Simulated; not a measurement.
# A ladder of settings on random alloy of the zinc-blende AlAs-InAs line, x = 0.125 (64 atoms), part 3 of 3

One fixed geometry of random alloy of the zinc-blende AlAs-InAs line, x = 0.125 (64 atoms) is solved on a ladder of settings. A setting counts as converged where the r.m.s. difference of forces stays under 1 % of the r.m.s. force.

Kohn-Sham DFT, PBE, PAW (set soft_2), plane waves.

The cell: 28 Al, 32 As and 4 In. The host structure and its lattice constant were typed by rule, without a check against the phase diagram. The Brillouin zone is sampled at Γ only, in a cell whose shortest periodic width is 12 Å.

So far. Step 6 (Support functions high): Forces differ from the reference by 0.09 meV/Å r.m.s., 0.020 % of their size, well within a tolerance of 1 %; the energy by -0.70 meV/atom. It took 7.5 min and 17 cycles; the reference's time can't be set against it, since the two runs asked for unlike analyses. The two runs also began from different starting densities, which bears on cycles and time.

### Step 10. Structure statistics

These statistics describe the geometry on which the runs were made.

Density 3.87 g/cm³, 24.23 Å³ an atom.

Pair distribution functions g(r), in bins of 0.2 Å:

| r (Å) | total | As-As | As-Al | As-In | Al-Al | Al-In | In-In |
| --- | --- | --- | --- | --- | --- | --- | --- |
| 2.40 | 2.85 | 0.00 | 5.75 | 5.50 | 0.00 | 0.00 | 0.00 |
| 2.60 | 3.29 | 0.00 | 6.55 | 6.80 | 0.00 | 0.00 | 0.00 |
| 2.80 | 0.00 | 0.00 | 0.00 | 0.00 | 0.00 | 0.00 | 0.00 |
| 3.00 | 0.00 | 0.00 | 0.00 | 0.00 | 0.00 | 0.00 | 0.00 |
| 3.20 | 0.00 | 0.00 | 0.00 | 0.00 | 0.00 | 0.00 | 0.00 |
| 3.40 | 0.00 | 0.00 | 0.00 | 0.00 | 0.00 | 0.00 | 0.00 |
| 3.60 | 0.00 | 0.00 | 0.00 | 0.00 | 0.00 | 0.00 | 0.00 |
| 3.80 | 0.00 | 0.00 | 0.00 | 0.00 | 0.00 | 0.00 | 0.00 |
| 4.00 | 4.21 | 8.60 | 0.00 | 0.00 | 8.45 | 8.00 | 4.64 |
| 4.20 | 2.69 | 5.25 | 0.00 | 0.00 | 5.25 | 6.45 | 4.54 |
| 4.40 | 0.00 | 0.00 | 0.00 | 0.00 | 0.00 | 0.00 | 0.00 |
| 4.60 | 0.00 | 0.00 | 0.00 | 0.00 | 0.00 | 0.00 | 0.00 |
| 4.80 | 5.03 | 0.00 | 10.08 | 10.04 | 0.00 | 0.00 | 0.00 |
| 5.00 | 0.00 | 0.00 | 0.00 | 0.00 | 0.00 | 0.00 | 0.00 |
| 5.20 | 0.00 | 0.00 | 0.00 | 0.00 | 0.00 | 0.00 | 0.00 |
| 5.40 | 0.00 | 0.00 | 0.00 | 0.00 | 0.00 | 0.00 | 0.00 |
| 5.60 | 0.01 | 0.04 | 0.00 | 0.00 | 0.00 | 0.00 | 0.00 |
| 5.80 | 1.72 | 3.42 | 0.00 | 0.00 | 3.48 | 3.29 | 4.59 |
| 6.00 | 0.00 | 0.00 | 0.00 | 0.00 | 0.00 | 0.00 | 0.00 |
| 6.20 | 1.17 | 0.00 | 2.33 | 2.33 | 0.00 | 0.00 | 0.00 |
| 6.40 | 1.75 | 0.00 | 3.49 | 3.49 | 0.00 | 0.00 | 0.00 |
| 6.60 | 0.00 | 0.00 | 0.00 | 0.00 | 0.00 | 0.00 | 0.00 |
| 6.80 | 0.00 | 0.00 | 0.00 | 0.00 | 0.00 | 0.00 | 0.00 |
| 7.00 | 3.20 | 6.20 | 0.00 | 0.00 | 6.60 | 6.70 | 6.15 |
| 7.20 | 1.41 | 3.02 | 0.00 | 0.00 | 2.63 | 2.50 | 3.04 |
| 7.40 | 0.64 | 0.00 | 1.25 | 1.47 | 0.00 | 0.00 | 0.00 |
| 7.60 | 2.09 | 0.00 | 4.21 | 4.00 | 0.00 | 0.00 | 0.00 |
| 7.80 | 0.00 | 0.00 | 0.00 | 0.00 | 0.00 | 0.00 | 0.00 |

Bonds by pair of elements; cutoffs follow the first minimum of g(r), held within bounds set by covalent radii, and pairs that aren't listed don't count as bonded:

| pair A-B | cutoff (Å) | bonds | mean length (Å) | spread (Å) | shortest (Å) | B about A | A about B |
| --- | --- | --- | --- | --- | --- | --- | --- |
| As-Al | 2.98 | 112 | 2.51 | 0.027 | 2.41 | 3.5 | 4 |
| As-In | 3.05 | 16 | 2.51 | 0.022 | 2.46 | 0.5 | 4 |

How many atoms have how many bonded neighbours:

| element | mean | 4 |
| --- | --- | --- |
| Al | 4 | 28 |
| As | 4 | 32 |
| In | 4 | 4 |

Bond angles (no mean is given where the spread exceeds 20°):

| angle | count | mean (°) | spread (°) |
| --- | --- | --- | --- |
| As-Al-As | 168 | 110 | 0.9 |
| Al-As-Al | 146 | 110 | 0.9 |
| Al-As-In | 44 | 110 | 0.9 |
| As-In-As | 24 | 110 | 1 |
| In-As-In | 2 | 110 | 2.2 |

Rings of the network by King's shortest-path rule, up to 12 atoms, one path for each pair of neighbours; H, halogens, alkali and alkaline-earth atoms are left out, and the last column divides by all other atoms, bonded or not:

| ring size (atoms) | rings | per network atom |
| --- | --- | --- |
| 6 | 126 | 1.97 |

First main peaks of g(r), for some of the pairs, lie near 4.09 Å (As-As), 2.50 Å (As-Al), 2.50 Å (As-In), 4.09 Å (Al-Al) and 4.09 Å (Al-In). Counting bonds as in the table, all Al atoms have 4, all As atoms have 4 and all In atoms have 4 bonded neighbours. The As-Al-As angle averages 110° with a spread of 0.9°. All rings counted have 6 atoms.

The surroundings of As16, which bears the longest force, nearest first, numbered as they follow in the input and with coordinates relative to it.

| atom | x | y | z | distance (Å) | bonds | Löwdin charge (e) | Fx | Fy | Fz (eV/Å) |
| --- | --- | --- | --- | --- | --- | --- | --- | --- | --- |
| As16 | 0.00 | 0.00 | 0.00 | 0.00 | 4 | -0.32 | 0.32 | -0.12 | -2.30 |
| In29 | -1.43 | 1.45 | 1.39 | 2.46 | 4 | 0.33 | -0.31 | 0.26 | 0.47 |
| In43 | 1.49 | -1.44 | 1.38 | 2.49 | 4 | 0.33 | -0.06 | -0.26 | 0.10 |
| Al15 | -1.45 | -1.42 | -1.49 | 2.51 | 4 | 0.40 | -0.02 | -0.16 | -0.04 |
| Al57 | 1.50 | 1.41 | -1.50 | 2.55 | 4 | 0.41 | -0.37 | 0.40 | 0.24 |
| As14 | 0.03 | -2.90 | 2.83 | 4.06 | 4 | -0.34 | -0.85 | -0.66 | 0.89 |
| As12 | -2.90 | -0.02 | 2.85 | 4.07 | 4 | -0.34 | -0.71 | -0.65 | 0.71 |
| As44 | 2.92 | -0.01 | 2.84 | 4.08 | 4 | -0.34 | 0.73 | 0.85 | 1.07 |

The column of bonds counts only the pairs As-Al within 2.98 Å, As-In within 3.05 Å; other neighbours, such as metal atoms beside each other in a compound, aren't counted, and periodic images can show an atom twice.

### Step 11. Summary of results

| Property | Result |
| --- | --- |
| free energy per atom | -3013.4517 eV/atom |
| density | 3.868 g/cm³ |
| pressure | 0.415 GPa |
| r.m.s. force component | 0.4613 eV/Å |
| gap (highest filled to lowest empty level) | 1.366 eV |
| wall time of the 6 DFT runs | 10 min |

No finished run tests a higher cutoff or a denser k-mesh on its own, so convergence there is open. Of the numerical variants, support functions high (0.020 %) and support functions medium (0.056 %) stay within 1 % of the reference; cutoff 200 eV (6.9 %) lies over 1 %. Scf.occupations.method = "cold" had no effect here: forces stay within 0.002 meV/Å and the energy within 0.002 meV/atom. The change to dispersion D3(BJ) moves the forces by 1.0 meV/Å r.m.s. (0.22 %). At 64 atoms the fastest of the runs at a preset level, support functions medium, takes roughly 5.8 times the time of plane waves (whose run also made extra analyses, so the like-for-like ratio is larger), in 13 SCF cycles against 7. Differences between support functions and plane waves include what basis error the plane-wave run still has.

Between filled and empty levels lie 1.37 eV at Γ alone; the mesh holds the band edges only if they fold onto it, so the gap at this level can be narrower or closed, while semilocal functionals tend to narrow gaps against experiment. Counting bonds as in the table, all Al atoms have 4, all As atoms have 4 and all In atoms have 4 bonded neighbours.

**Limits.** The geometry was built by rule, was displaced at random and isn't relaxed at this level: its force components are 0.46 eV/Å r.m.s.

Wall times in the study that this comes from, which may hold more runs than are used here (Al7InAs8, 64 atoms, k-mesh 1×1×1), all on 4 threads of Arm Neoverse V2, shared host:

| run | level | cutoff | runs | wall time |
| --- | --- | --- | --- | --- |
| SCF and DOS | PBE | 420 eV | 2 | 17 to 19 s each |
| SCF and DOS | PBE, medium-accuracy support functions | 420 eV | 1 | 99 s |
| SCF and DOS (altered settings) | PBE | 200 eV | 1 | 7.9 s |
| SCF and DOS | PBE+D3(BJ) | 420 eV | 1 | 18 s |
| SCF and DOS | PBE, high-accuracy support functions | 420 eV | 1 | 7.5 min |

[Hosts, paths, dates, database ids (printed as entryN), source tags and the programs' standing remarks are cut or masked in the printed files.]
